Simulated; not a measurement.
# Simulated STM of Co(0001)-(2x1)-Ag surface alloy, part 2 of 2

Wanted: filled- and empty-state images of Co(0001)-(2x1)-Ag surface alloy.

Plane-wave DFT, PBE-D3(BJ), built-in PAW (the session's first sound run).

So far, work function, upper face (eV): step 2 (relaxation) 4.85.

### Step 3. Images and spectra (continued)

Band density in the ca plane at fractional y = 0.000, with atoms of Co and Ag within 0.2 Å of it.

Ten steps, logarithmic in the rise over the least value, from '0' (0.0 Å⁻³) to '9' (1.5 Å⁻³), each cell a mean:
```
00111111136741000002587311000000000000000000
00111211113321111111344211000000000000000000
00122321001110123211111111000000000000000000
00122321101110122211001111100000000000000000
00112211113421111110001111100000000000000000
00111111137841000100013321100000000000000000
00111111138952000100013432110000000000000000
00111111125631111110002321100000000000000000
00112221112211122211000111100000000000000000
00123321101100123211111111000000000000000000
00112221112211122111222211000000000000000000
00111111125531011001465311000000000000000000
00111111137951000002698411000000000000000000
```
Columns run along c (16.0 Å, from fractional 0.28 to 0.96 of the cell), rows up along a (5.0 Å). Atoms in or near the plane, at fractional coordinates: Co at (0.44, 0.00), Co at (0.44, 0.50), Co at (0.61, 0.00), Ag at (0.63, 0.50).

By hand: a state at energy E under a flat barrier decays with κ = 0.512 √(barrier in eV) Å⁻¹. For the window at +0.1 V the mean barrier is 4.87 − (+0.05) = 4.82 eV, so κ = 1.12 Å⁻¹ for states at the zone centre; the fit gives 1.14 Å⁻¹. It is larger, as for states with momentum along the surface, which decay faster.

Over the biases and setpoints the corrugation runs from 0.082 to 0.20 Å.

### Step 4. The same run with other settings

A run with a changed input: it repeats the earlier run that gave the images with kpoints.mp_grid.grid from [18, 30, 1] to [4, 7, 1]; its output block differs too.

input.yaml reads:

```yaml
crystal:
  lattice:
    - [5.02, 0.0, 0.0]
    - [1.255, 2.1737237635, 0.0]
    - [0.0, 0.0, 23.71083]
  atoms:
    - { symbol: Co, position: [0.33333333, 0.66666667, 0.3584859746], spin: 1.7 }
    - { symbol: Co, position: [0.83333333, 0.66666667, 0.3584859746], spin: 1.7 }
    - { symbol: Co, position: [0.0, 0.0, 0.444337461], spin: 1.7 }
    - { symbol: Co, position: [0.5, 0.0, 0.444337461], spin: 1.7 }
    - { symbol: Co, position: [0.3425085025, 0.6568282137, 0.5283074584], spin: 1.7 }
    - { symbol: Co, position: [0.83081214, 0.6684505372, 0.5270128655], spin: 1.7 }
    - { symbol: Co, position: [-0.0005695705, 0.0002018335, 0.6063607955], spin: 1.7 }
    - { symbol: Ag, position: [0.4995992614, -2.19433e-05, 0.6325394449] }
magnetization:
  spin_polarized: true
kpoints:
  mp_grid: { grid: [4, 7, 1] }
hamiltonian:
  xc: pbe
  dispersion: d3bj
scf:
  occupations: { method: fermi_dirac, width: 0.05 }
  convergence: { dr2_threshold: 1.0e-09 }
  n_extra_bands: 18
efield:
  axis: 3
  dipole_correction: true
  ramp_position: 0.97
  ramp_width: 0.06
output:
  band_densities: [{ e_range: [-0.5, 0] }, { e_range: [0, 0.5] }]
  write_potential: true
  write_density: true
  volumetric_format: npy
```

Command:

```bash
> dft run input.yaml --threads 4 --pin off --max-ram 6144MiB --backend cpu --events-out ev --progress --plain --runs-dir out
```

The job ended after 25 s (4 threads of Intel Xeon Platinum 8488C (Sapphire Rapids), shared host; peak memory 1.3 GiB).

| quantity | this run | earlier run | difference |
| --- | --- | --- | --- |
| work function, upper face (eV) | 4.891 | 4.866 | 0.025 |
| work function, lower face (eV) | 4.969 | 4.986 | -0.017 |
| dipole along the normal (e·Å) | 0.004671 | 0.007224 | -0.0026 |
| total moment (μB) | 12.12 | 11.79 | 0.33 |
| decay constant at -0.5 V (Å⁻¹) | 1.177 | 1.169 | 0.0085 |
| corrugation at -0.5 V, setpoint from 3.5 Å (Å) | 0.1851 | 0.1974 | -0.012 |
| corrugation at -0.5 V, setpoint from 3.5 Å, polarised tip (Å) | 0.1799 | 0.1888 | -0.0089 |
| decay constant at +0.5 V (Å⁻¹) | 1.101 | 1.125 | -0.024 |
| corrugation at +0.5 V, setpoint from 3.5 Å (Å) | 0.1285 | 0.08226 | 0.046 |

What moves beyond 0.01 in its unit (for the dipole 0.5 % and 5e-5 e·Å, for corrugations under 0.1 Å a tenth of their size): dipole along the normal (-0.00255 e·Å), total moment (+0.334 μB), corrugation at +0.5 V, setpoint from 3.5 Å (+0.0462 Å), work function, upper face (+0.0252 eV) and decay constant at +0.5 V (-0.0241 Å⁻¹), among others.

The change shows in the results, which are not taken further.

### Step 5. A changed input

Another changed input: it repeats the earlier run that gave the images with kpoints.mp_grid.grid from [18, 30, 1] to [14, 24, 1]; its output block differs too.

input.yaml, as its differences from that of step 4:

```diff
@@ -17,3 +17,3 @@
 kpoints:
-  mp_grid: { grid: [4, 7, 1] }
+  mp_grid: { grid: [14, 24, 1] }
 hamiltonian:
```

Wall time 4.4 min (4 threads); peak memory 4.4 GiB; 17 min of CPU time.

| quantity | this run | earlier run | difference |
| --- | --- | --- | --- |
| work function, upper face (eV) | 4.865 | 4.866 | -0.0013 |
| work function, lower face (eV) | 4.985 | 4.986 | -9.3e-4 |
| dipole along the normal (e·Å) | 0.007245 | 0.007224 | 2.1e-5 |
| total moment (μB) | 11.78 | 11.79 | -0.0026 |
| decay constant at -0.5 V (Å⁻¹) | 1.169 | 1.169 | 3.9e-4 |
| corrugation at -0.5 V, setpoint from 3.5 Å (Å) | 0.2007 | 0.1974 | 0.0033 |
| corrugation at -0.5 V, setpoint from 3.5 Å, polarised tip (Å) | 0.1930 | 0.1888 | 0.0042 |
| decay constant at +0.5 V (Å⁻¹) | 1.129 | 1.125 | 0.0041 |
| corrugation at +0.5 V, setpoint from 3.5 Å (Å) | 0.07919 | 0.08226 | -0.0031 |

Nothing in the table moves by 0.01 in its unit (for the dipole 0.5 % and 5e-5 e·Å).

The change did no harm here.

### Step 6. Results

| Property | Result |
| --- | --- |
| work function | 4.87 eV |
| filled states, sample bias -0.1 V, setpoint the mean density at 3.5 Å | corrugation 0.19 Å, highest over Ag |
| filled states, sample bias -0.5 V, setpoint the mean density at 3.5 Å | corrugation 0.20 Å, highest over Ag |
| filled states, sample bias -1 V, setpoint the mean density at 3.5 Å | corrugation 0.20 Å, highest over Ag |
| empty states, sample bias +0.1 V, setpoint the mean density at 3.5 Å | corrugation 0.14 Å, highest over Ag |
| empty states, sample bias +0.5 V, setpoint the mean density at 3.5 Å | corrugation 0.082 Å, highest over Ag |
| empty states, sample bias +1 V, setpoint the mean density at 3.5 Å | corrugation 0.14 Å, highest over Ag |

The bright spots lie over Ag in the filled states and over Ag in the empty states, with corrugations from 0.082 to 0.20 Å. Between 3 and 5 Å the density falls as exp(−2κz) with κ from 1.10 to 1.19 Å⁻¹, so the current drops by a factor of 9.1 to 11 per ångström. A spin-polarised tip changes the corrugation; over all biases run the largest change is from 0.082 to 0.11 Å. Windows of 0.1 eV or less hold few states of the mesh, so their images are sensitive to sampling. The Tersoff-Hamann model takes an s-wave tip and leaves out forces between tip and sample. The in-plane cell was held at the value typed in, not relaxed. The magnetic order is the one reached from the typed start; other orders were not compared. Spin-orbit coupling is left out, which matters for the bands of elements this heavy.

[Logs are printed without paths, hosts, clocks, repeated set-up lines and the standing remarks that a program may print on its own settings, such as how far it seeks lower states.]

[Hosts, paths, dates, database ids (printed as entryN), source tags and the programs' standing remarks are cut or masked in the printed files.]
